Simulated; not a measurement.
# AsAu3 (model cell, started as anti-ReO3 type): following an unstable mode

Wanted: the energy along a soft mode of AsAu3 (model cell, started as anti-ReO3 type) and the structure at the end.

Program: an electronic-structure code. Level of theory: DFT PBEsol, scalar-relativistic, plane waves, PAW. Results are calculated unless marked as measured.

The structure was built from a prototype and need not be the compound's stable phase.

## Step 1: The starting structure

The structure is cubic, space group Pm-3m (No. 221). Conventional cell: a = 4.854 Å, b = 4.854 Å, c = 4.854 Å, α = 90.00°, β = 90.00°, γ = 90.00°. Nearest to As lie 6 Au at 2.43 Å. Au has 2 As at 2.43 Å nearest. Farther neighbours are not listed.

Structure file:

```cif
data_structure
_symmetry_space_group_name_H-M 'Pm-3m'
_symmetry_Int_Tables_number 221
_cell_length_a 4.8541
_cell_length_b 4.8541
_cell_length_c 4.8541
_cell_angle_alpha 90.000
_cell_angle_beta 90.000
_cell_angle_gamma 90.000
_cell_volume 114.37
loop_
_atom_site_label
_atom_site_type_symbol
_atom_site_symmetry_multiplicity
_atom_site_Wyckoff_symbol
_atom_site_fract_x
_atom_site_fract_y
_atom_site_fract_z
_atom_site_occupancy
As1 As 1 a 0.00000 0.00000 0.00000 1
Au1 Au 3 d 0.50000 0.00000 0.00000 1
```

## Step 2: Response at finite wavevector

The cell comes from relaxations at this level that are not shown. Stability and thermal properties need the whole zone. Linear response on a 2×2×2 q mesh gives force constants as far as a supercell of that size would, and the tensors from the zone-centre run are typed in so that the long-range dipole term is interpolated apart.

input.yaml reads:

```yaml
crystal:
  lattice:
    - [4.8540767868, 0.0, 0.0]
    - [0.0, 4.8540767868, 0.0]
    - [0.0, 0.0, 4.8540767868]
  atoms:
    - { symbol: As, position: [0.0, 0.0, 0.0] }
    - { symbol: Au, position: [0.5, 0.0, 0.0] }
    - { symbol: Au, position: [0.0, 0.5, 0.0] }
    - { symbol: Au, position: [0.0, 0.0, 0.5] }
kpoints:
  mp_grid: { grid: [6, 6, 6] }
hamiltonian:
  xc: pbesol
scf:
  occupations: { method: fixed }
output:
  eigenvalues: true
phonons:
  method: dfpt
  qmesh: [2, 2, 2]
  temperatures: { t_max: 1000, t_step: 50 }
  qpath:
    path:
      - [[0.0, 0.0, 0.0], [0.0, 0.5, 0.0], [0.5, 0.5, 0.0], [0.0, 0.0, 0.0], [0.5, 0.5, 0.5], [0.0, 0.5, 0.0]]
      - [[0.5, 0.5, 0.5], [0.5, 0.5, 0.0]]
    npoints: 10
  non_analytic_term:
    high_frequency_dielectric_tensor: [[17.4545, 0.0, 0.0], [0.0, 17.4545, 0.0], [0.0, 0.0, 17.4545]]
    born_effective_charges:
      - { species: As, tensor: [[-2.9583, 0.0, 0.0], [0.0, -2.9583, 0.0], [0.0, 0.0, -2.9583]] }
      - { species: Au, tensor: [[1.438, 0.0, 0.0], [0.0, 0.7601, 0.0], [0.0, 0.0, 0.7601]] }
      - { species: Au, tensor: [[0.7601, 0.0, 0.0], [0.0, 1.438, 0.0], [0.0, 0.0, 0.7601]] }
      - { species: Au, tensor: [[0.7601, 0.0, 0.0], [0.0, 0.7601, 0.0], [0.0, 0.0, 1.438]] }
    source: "zone-centre run at this cell"
```

The run is started by

```sh
> dft run input.yaml --threads 4 --pin off --max-ram 7168MiB --backend cpu --events-out ev --progress --plain --runs-dir out
```

Numbers of over 12 decimals in the logs are rounded to 6 here.

Output:

```text
Engine: dft, aarch64-unknown-linux-gnu
Pseudopotentials: kind: paw
Pseudopotential: As, paw, valence charge 15, recommended cutoff 420 eV (normal), As.paw
Pseudopotential: Au, paw, valence charge 19, recommended cutoff 420 eV (normal), Au.paw
Functional definition: PBEsol
  exchange = pbesol_x
  correlation = pbesol_c
Crystal: 4 atoms, lattice volume = 114.372 Å³
Basis set: ecut = 420 eV, 2205 PW (Γ), exchange–correlation on 72×72×72 points (8 copies of the dense FFT grid, shifted against one another)
Bands: 44, of which v1, the nominal top of the filled ones, is band 36 counted from 1 (35 counted from 0)
Symmetry: 48 space group operations
k-points: 20 of 216
Non-local potential: As, projectors of the file, l = 0: 2, l = 1: 2, l = 2: 3, l = 3: 1
Non-local potential: Au, projectors of the file, l = 0: 3, l = 1: 2, l = 2: 2, l = 3: 1
PAW form: soft (Blöchl's): semilocal exchange-correlation on the pseudo side does not see the compensation charge
PAW frozen core: As, regenerated for the run's functional, and the local potential with it (the file was generated under x = pbe(κ = 0.804, μ = 0.219515), c = pbe(β = 0.066725))
PAW frozen core: Au, regenerated for the run's functional, and the local potential with it (the file was generated under x = pbe(κ = 0.804, μ = 0.219515), c = pbe(β = 0.066725))
PAW one-centre angular grid: As, 590 points (default); XC on 64 Gauss nodes
PAW one-centre angular grid: Au, 590 points (default); XC on 64 Gauss nodes
Initial density: superposition of atomic densities (neutral atoms: chi_scale 0, normalization atom), corrected by the library's trained network
Initial wavefunctions: pseudopotential atomic-orbital guess
Functional: x = pbesol(κ = 0.804, μ = 0.123457), c = pbesol(β = 0.046)
SCF iter   1: F=—  HF=-43832.262859 eV  |F-HF|=—  |Δ(HF+E_count)|=         —  Δρ=4.32e-3  dr2=2.72e-2  ethr=1.77e-3  ⟨swp⟩=5.0  Hψ=2923  notcnv=0  defer=117
preconditioner: auto → Resta (q_TF=auto, 2.526 Å⁻¹)  ε∞=6.8  [insulator: Δε(μ)=0.318 eV  Ē_g=8.921 eV  n_scr=26 (ndim 8)  ℏωp=21.4 eV  f_vac=0.238  ε∞_Penn≈6.8]
SCF iter   2: F=—  HF=-43832.257254 eV  |F-HF|=—  |Δ(HF+E_count)|=   5.60e-3  Δρ=1.77e-3  dr2=4.09e-3  ethr=3.77e-5  ⟨swp⟩=2.0  Hψ=1434  notcnv=0  defer=118
SCF iter   3: F=—  HF=-43832.256639 eV  |F-HF|=—  |Δ(HF+E_count)|=   6.15e-4  Δρ=6.19e-4  dr2=6.93e-4  ethr=5.69e-6  ⟨swp⟩=2.0  Hψ=1203  notcnv=0  defer=118
SCF iter   4: F=—  HF=-43832.257111 eV  |F-HF|=—  |Δ(HF+E_count)|=   4.72e-4  Δρ=1.96e-4  dr2=1.34e-4  ethr=9.62e-7  ⟨swp⟩=2.0  Hψ=1108  notcnv=0  defer=118
SCF iter   5: F=—  HF=-43832.257442 eV  |F-HF|=—  |Δ(HF+E_count)|=   3.31e-4  Δρ=7.05e-5  dr2=1.28e-5  ethr=1.86e-7  ⟨swp⟩=2.0  Hψ=1320  notcnv=0  defer=105
SCF iter   6: F=—  HF=-43832.257510 eV  |F-HF|=—  |Δ(HF+E_count)|=   6.77e-5  Δρ=4.08e-5  dr2=2.63e-6  ethr=1.77e-8  ⟨swp⟩=2.2  Hψ=1316  notcnv=0  defer=78
SCF iter   7: F=—  HF=-43832.257513 eV  |F-HF|=—  |Δ(HF+E_count)|=   3.40e-6  Δρ=1.26e-5  dr2=1.64e-7  ethr=3.65e-9  ⟨swp⟩=2.1  Hψ=1305  notcnv=0  defer=64
SCF iter   8: F=—  HF=-43832.257514 eV  |F-HF|=—  |Δ(HF+E_count)|=   1.48e-6  Δρ=3.16e-6  dr2=1.32e-8  ethr=2.27e-10  ⟨swp⟩=3.0  Hψ=1286  notcnv=0  defer=69
SCF iter   9: F=—  HF=-43832.257515 eV  |F-HF|=—  |Δ(HF+E_count)|=   1.16e-7  Δρ=1.11e-6  dr2=1.69e-9  ethr=1.84e-11  ⟨swp⟩=3.0  Hψ=1290  notcnv=0  defer=71
SCF iter  10: F=—  HF=-43832.257515 eV  |F-HF|=—  |Δ(HF+E_count)|=   8.69e-9  Δρ=5.18e-7  dr2=3.84e-10  ethr=2.35e-12  ⟨swp⟩=3.8  Hψ=1670  notcnv=0  defer=71
SCF iter  11: F=—  HF=-43832.257515 eV  |F-HF|=—  |Δ(HF+E_count)|=  9.02e-10  Δρ=1.11e-7  dr2=1.84e-11  ethr=1.00e-12  ⟨swp⟩=2.4  Hψ=1151  notcnv=0  defer=71
SCF iter  12: F=-43832.257515 eV  HF=-43832.257515 eV  |F-HF|=7.28e-12  |Δ(HF+E_count)|=  2.18e-11  Δρ=1.35e-8  dr2=2.52e-13  ethr=1.00e-12  ⟨swp⟩=13.2  Hψ=5202  notcnv=0
SCF 1 converged in 12 iterations: F = -43832.257515 eV  dr2 = 2.52e-13
  greatest PAW one-centre occupation: 1.001 electrons in one spin orbital (limit 2), on the Au atom at site 3 (counted from 0), in its partial waves of l = 0
NSCF: frozen V_eff on 20 k-points
NSCF: frozen V_eff on 64 k-points
DFPT response loops at q = (0, 0, 0) (fractional): preconditioner auto → none (the input reference at scf.mixing.eps_inf says where Resta's filter doesn't serve); β = 0.50; Broyden in place of MSR1
NSCF: frozen V_eff on 128 k-points
DFPT response loops at q = (0, 0, -0.5) (fractional): mixed as the last ones told, above
NSCF: frozen V_eff on 128 k-points
DFPT response loops at q = (0, -0.5, -0.5) (fractional): mixed as the last ones told, above
NSCF: frozen V_eff on 128 k-points
DFPT response loops at q = (-0.5, -0.5, -0.5) (fractional): mixed as the last ones told, above
SCF converged after 12 iterations
Free energy (F): -43832.257515 eV
Harris-Foulkes:  -43832.257515 eV  (|F-HF|=7.28e-12)
Internal energy: -43832.257515 eV  (E = F + TS)
E sigma→0 (E₀):  -43832.257515 eV
Fermi energy:    8.981055 eV
--- Per-component energies (eV) ---
  E_band       = -1510.948332
  E_kinetic    = 1920.939171
  E_local      = -11674.010931  (includes V_loc(G=0)·N_el)
  E_nonlocal   = -432.097573
  E_hartree    = 5220.609038
  E_xc         = -754.950597
  E_vxc        = -898.283960  (∫ρ·V_xc dr)
  E_paw        = -30495.219333  (= ΣΔE_a)
  E_vpaw       = -868.717274  (= ΣTr[D̂ρ^β])
  E_aug_tail   = 0.004177  (compensation charges beyond the density's cutoff)
  E_ewald      = -7619.426332
  E_core_change = 1.894866  (= ΣΔE_core)
  E_smearing   = -0.000000  (= −TS)
  E_closure    = -0.000000  (closes the sum)
  Σ components = -43832.257515   (vs F -43832.257515, Δ=0.00e0)
--- Band table (eV; the first three rows and the last of 20) ---
  k-point 0: bands = [... 32 lower, 6.3009, 6.3009, 6.3009, 6.6009, 9.9051, 9.9051, 10.8293, 14.9488, ... 4 higher]
  k-point 1: bands = [... 32 lower, 6.3372, 6.5334, 6.9281, 6.9281, 9.8908, 10.1274, 11.6037, 14.5937, ... 4 higher]
  k-point 2: bands = [... 32 lower, 6.3012, 6.3462, 7.6071, 7.6071, 9.8614, 9.9376, 13.6691, 14.6067, ... 4 higher]
  k-point 19: bands = [... 32 lower, 6.4049, 8.0198, 8.0198, 8.0198, 10.2391, 10.2391, 10.2391, 15.5791, ... 4 higher]
--- Phonons (Γ-DFPT): 3 representative perturbations + reference (Σ response iterations 9) ---
  ASR residual: 4.249e-5 → 0.000e0 eV/Å²; symmetrization residual: 2.456e-5 eV/Å²
  ASR residual per site (eV/Å²): 3.74e-6 4.25e-5 4.25e-5 4.25e-5
  Γ frequencies (cm⁻¹): -98.26 -98.26 -98.26 -56.73 -56.73 -56.73 0.00 0.00 0.00 234.29 234.29 234.29
--- Phonons (arbitrary-q DFPT): 4 irreducible q on the 2×2×2 mesh ---
  q = [0.0000, 0.0000, 0.0000] (star 1, of the zone-centre solve; hermiticity 3.57e-6, symmetrization 1.49e-12): -98.26 -98.26 -98.26 -56.73 -56.73 -56.73 -0.00 -0.00 0.00 234.29 234.29 234.29
  q = [0.0000, 0.0000, -0.5000] (star 3, 7 solved perturbations in 400 linear systems a pass and spin channel, the states on 64 of 216 k-point pairs; hermiticity 3.27e-6, symmetrization 2.92e-12): -84.20 -84.20 -50.21 -48.85 -32.44 -32.44 -13.40 -13.40 140.50 239.27 239.27 240.39
  q = [0.0000, -0.5000, -0.5000] (star 3, 7 solved perturbations in 400 linear systems a pass and spin channel, the states on 64 of 216 k-point pairs; hermiticity 3.80e-6, symmetrization 2.00e-12): -66.92 -50.33 -50.33 -24.28 -13.91 -13.91 34.58 136.29 143.55 236.82 236.82 240.54
  q = [-0.5000, -0.5000, -0.5000] (star 1, 3 solved perturbations in 144 linear systems a pass and spin channel, the states on 64 of 216 k-point pairs; hermiticity 3.64e-13, symmetrization 1.02e-11): -25.47 -25.47 -25.47 33.78 33.78 33.78 135.99 135.99 146.07 234.50 234.50 234.50
  sum rule: each row above includes the acoustic sum rule's correction from the zone centre's row sums; it moved no ω² by more than (0.24 cm⁻¹)²
  mesh force constants: q→R imaginary residual 1.11e-45; ASR residual 4.249e-5 → 0.000e0 eV/Å²; symmetrization residual 1.421e-14 eV/Å²
  interpolated dispersion: 63 rows × 12 modes
  density of states and harmonic sums: on the 14×14×14 q-mesh, interpolated from the force constants of a 2×2×2 supercell (with the dipole–dipole term of supplied tensors)
  largest difference from the sums on the solved wave vectors: F 3.64e-1 eV, S 4.65e-4 and C_V 1.04e-4 eV/K
  zero-point energy: 0.059861 eV/cell   skipped modes (ω ≤ 0): 672, of them read as no rigid motion or as one in doubt: 669 (5.581e0 modes/cell left out, lowest -98.26 cm⁻¹)   left out of the sums: 4.65e-1 of the cell's modes: C_V's classical limit lies that fraction below 3 k_B per atom; for a crystal, a wire or a layer, F and S can be off by more, and a phonons.interpolated_qmesh denser along its periods is the remedy for the sampling
```

Elapsed: 2.6 min, on 4 threads of Arm Neoverse V1, shared host; peak memory 1.1 GiB.

In the SCF lines HF is the Harris–Foulkes energy and dr2 the Hartree energy of the density residual, in eV; the loop may stop once dr2 is under the threshold and the program's other checks hold. Hψ counts applications of the Hamiltonian.

This step gave:

| Quantity | Value |
| --- | --- |
| gap on the k-mesh | 0.3261 eV |
| volume per atom | 28.59 Å³ |
| sum-rule residual before enforcement | 4.25e-5 eV/Å² |
| lowest frequency on the path | -98.26 cm⁻¹ |
| point group | m-3m |
| highest frequency on the path or at a solved wavevector | 241.2 cm⁻¹ |
| highest optical mode at the zone centre (no LO-TO term) | 234.3 cm⁻¹ |
| lowest optical zone-centre mode | -98.26 cm⁻¹ |
| lowest mode on the q mesh (acoustic modes at Γ apart) | -98.26 cm⁻¹ |

Frequencies (cm⁻¹) solved at each irreducible wavevector; negative means imaginary. Frequencies by wavevector, by row:

```
q in reciprocal lattice units  star  mode 1  mode 2  mode 3  mode 4  mode 10  mode 11  mode 12
                        0 0 0     1   -98.3   -98.3   -98.3   -56.7    234.3    234.3    234.3
                     0 0 -0.5     3   -84.2   -84.2   -50.2   -48.9    239.3    239.3    240.4
                  0 -0.5 -0.5     3   -66.9   -50.3   -50.3   -24.3    236.8    236.8    240.5
               -0.5 -0.5 -0.5     1   -25.5   -25.5   -25.5    33.8    234.5    234.5    234.5
```

Interpolated from a 2×2×2 q mesh, with the LO-TO term (at Γ the limit along the path; where Γ stands inside the path, tables give the limit on arrival). Phonon branches along the path, in cm⁻¹:

```
    point  branch 1  branch 2  branch 3  branch 4  branch 9  branch 10  branch 11  branch 12
        Γ       -98       -98       -94       -57         0        234        234        240
  halfway       -91       -91       -63       -53        90        237        237        240
        X       -84       -84       -50       -49       140        239        239        240
  halfway       -76       -58       -50       -37       140        238        239        240
        M       -67       -50       -50       -24       144        237        237        240
  halfway       -83       -60       -59       -45        90        237        238        241
        Γ       -98       -98       -94       -57         0        234        234        240
  halfway       -49       -47       -47       -37        91        237        237        241
        R       -26       -26       -26        34       146        234        234        234
  halfway       -46       -38       -37       -36       140        237        238        239
        X       -84       -84       -50       -49       140        239        239        240
jump to R       -26       -26       -26        34       146        234        234        234
  halfway       -38       -38       -25        17       143        236        236        238
        M       -67       -50       -50       -24       144        237        237        240
```

Symmetry leaves 4 wavevectors to solve. The lowest mode among them, the acoustic zeros apart, lies at Γ and is imaginary, 98.3i cm⁻¹, so the energy falls along it.

## Step 3: The mode frozen in, largest atomic shift 0 Å

The mode followed lies at q = (0, 0, -0.5) with frequency 84.2i cm⁻¹ and is 2-fold degenerate, one of the unstable modes though not the softest. At small amplitude the distorted cell has space group no. 51 by a symmetry search on the positions. The undistorted cell that holds it gives the zero of energy on the same k mesh.

System of this step: AsAu3 (model cell, started as anti-ReO3 type). Symmetry: Pm-3m, No. 221, cubic system. The conventional cell has a = 4.854 Å, b = 4.854 Å, c = 4.854 Å, α = 90.00°, β = 90.00°, γ = 90.00°. As has 6 Au at 2.43 Å nearest. Nearest to Au lie 2 As at 2.43 Å. Nearest to Au lie 2 As at 2.43 Å. Farther neighbours are not listed.

input.yaml reads:

```yaml
crystal:
  lattice:
    - [4.8540767868, 0.0, 0.0]
    - [0.0, 4.8540767868, 0.0]
    - [0.0, 0.0, 9.7081535735]
  atoms:
    - { symbol: As, position: [0.0, 0.0, 0.5] }
    - { symbol: As, position: [0.0, 0.0, 0.0] }
    - { symbol: Au, position: [0.5, 0.0, 0.0] }
    - { symbol: Au, position: [0.5, 0.0, 0.5] }
    - { symbol: Au, position: [0.0, 0.5, 0.0] }
    - { symbol: Au, position: [0.0, 0.5, 0.5] }
    - { symbol: Au, position: [0.0, 0.0, 0.25] }
    - { symbol: Au, position: [0.0, 0.0, 0.75] }
kpoints:
  mp_grid: { grid: [6, 6, 4] }
hamiltonian:
  xc: pbesol
scf:
  occupations: { method: gaussian, width: 0.02 }
output:
  forces: true
  stress: true
  eigenvalues: true
```

Output:

```text
[...]
Crystal: 8 atoms, lattice volume = 228.744 Å³
Basis set: ecut = 420 eV, 4445 PW (Γ), exchange–correlation on 72×72×144 points (8 copies of the dense FFT grid, shifted against one another)
Bands: 87, of which v1, the nominal top of the filled ones, is band 72 counted from 1 (71 counted from 0)
Symmetry: 32 space group operations
[...]
k-points: 30 of 144
[...]
k-point 0: bands = [... 68 lower, 6.3006, 6.6013, 7.8984, 7.8984, 9.8084, 9.8444, 9.9039, 9.9057, ... 7 higher]
  k-point 1: bands = [... 68 lower, 6.7380, 6.7380, 7.7279, 7.7279, 9.8534, 9.8821, 9.8955, 10.1063, ... 7 higher]
  k-point 2: bands = [... 68 lower, 7.2912, 7.2912, 7.2912, 7.2912, 9.8747, 9.8747, 10.0511, 10.0511, ... 7 higher]
  k-point 29: bands = [... 68 lower, 7.4369, 7.4369, 8.0144, 8.0144, 10.1386, 10.1386, 11.9168, 11.9168, ... 7 higher]
[key lines of the parts left out:]
SCF converged after 8 iterations
Free energy (F): -87664.526512 eV
Fermi energy:    9.140797 eV
P = ⅓ Tr σ = 0.0014 GPa (0.014 kbar)
```

It took 8.1 s on 4 threads; peak memory 0.93 GiB.

Numbers from this step:

```yaml
pressure: 0.001385 GPa
gap_on_the_k_mesh: 0.3267 eV
energy_from_the_undistorted_cell: 0 meV/atom
```

At this level the gap is 0.33 eV on the k-mesh of the self-consistent run, which can miss the band edges.

## Step 4: The mode frozen in, largest atomic shift 0.45 Å

The atoms are moved along the unstable eigenvector, the largest shift by 0.45 Å, with the cell fixed.

input.yaml, the sections that differ from step 3:

```yaml
crystal:
  lattice:
    - [4.8540767868, 0.0, 0.0]
    - [0.0, 4.8540767868, 0.0]
    - [0.0, 0.0, 9.7081535735]
  atoms:
    - { symbol: As, position: [-0.0927055792, 0.0, 0.5] }
    - { symbol: As, position: [0.0927055792, 0.0, 0.0] }
    - { symbol: Au, position: [0.5652526065, 0.0, 0.0] }
    - { symbol: Au, position: [0.4347473935, 0.0, 0.5] }
    - { symbol: Au, position: [-0.0690083177, 0.5, 0.0] }
    - { symbol: Au, position: [0.0690083177, 0.5, 0.5] }
    - { symbol: Au, position: [0.0, 0.0, 0.25] }
    - { symbol: Au, position: [0.0, 0.0, 0.75] }
# kpoints, hamiltonian, scf, output: as in step 3
```

Output:

```text
[...]
Crystal: 8 atoms, lattice volume = 228.744 Å³
Basis set: ecut = 420 eV, 4445 PW (Γ), exchange–correlation on 72×72×144 points (8 copies of the dense FFT grid, shifted against one another)
Bands: 87, of which v1, the nominal top of the filled ones, is band 72 counted from 1 (71 counted from 0)
Symmetry: 8 space group operations
[...]
k-points: 48 of 144
[...]
k-point 0: bands = [... 68 lower, 7.1871, 7.3386, 8.0751, 8.4728, 8.7435, 9.5357, 10.0537, 10.3604, ... 7 higher]
  k-point 1: bands = [... 68 lower, 7.4119, 7.5367, 8.0439, 8.3180, 8.8412, 9.4108, 10.3600, 10.3953, ... 7 higher]
  k-point 2: bands = [... 68 lower, 7.7974, 7.7974, 7.9429, 7.9429, 9.1035, 9.1035, 10.4654, 10.4654, ... 7 higher]
  k-point 47: bands = [... 68 lower, 7.1857, 7.1857, 8.1010, 8.1010, 9.5087, 9.5087, 11.2954, 11.2954, ... 7 higher]
[key lines of the parts left out:]
SCF converged after 9 iterations
Free energy (F): -87665.074009 eV
Fermi energy:    9.220910 eV
P = ⅓ Tr σ = -1.9582 GPa (-19.582 kbar)
```

Run time: 13 s. Hardware: 4 threads; peak memory 1.1 GiB; 51 s of CPU time.

This step gave:

```yaml
pressure: -1.958 GPa
gap_on_the_k_mesh: 0 eV
energy_from_the_undistorted_cell: -68.44 meV/atom
```

The energy, extrapolated to zero smearing, is -68.44 meV/atom against the undistorted cell.

The run ends at a pressure of -1.96 GPa, with forces up to 1.9 eV/Å.

## Step 5: Energy along the mode, all amplitudes (two of the runs are shown above)

An imaginary frequency means negative curvature, so the energy should fall and then rise again as anharmonic terms take over.

This step gave:

| Quantity | Value |
| --- | --- |
| depth at the lowest point sampled | 68.44 meV/atom |
| largest atomic shift at that point | 0.45 Å |

Table of energy from the parent by largest atomic shift:

```
largest atomic shift (Å)  energy from the parent (meV/atom)
                   0.000                                  0
                   0.040                              -1.43
                   0.080                              -5.50
                   0.140                              -15.3
                   0.220                              -31.7
                   0.320                              -50.9
                   0.450                              -68.4
                   0.600                              -61.6
```

Displacement at unit largest shift by atom:

```
atom  x (Å)  y (Å)  z (Å)  size
 As1  -1.00   0.00   0.00  1.00
 As2   1.00   0.00   0.00  1.00
 Au3   0.70   0.00   0.00  0.70
 Au4  -0.70   0.00   0.00  0.70
 Au5  -0.74   0.00   0.00  0.74
 Au6   0.74   0.00   0.00  0.74
 Au7   0.00   0.00   0.00  0.00
 Au8   0.00   0.00   0.00  0.00
```

The lowest of the steps tried is at 0.45 Å, 68.4 meV/atom below the parent; the bottom of the well need not coincide with a step.

(Continued in part 2 of 2.)

[Logs are printed without paths, hosts, clocks, repeated set-up lines and the standing remarks that a program may print on its own settings, such as how far it seeks lower states.]

[Hosts, paths, dates, database ids (printed as entryN), source tags and the programs' standing remarks are cut or masked in the printed files.]
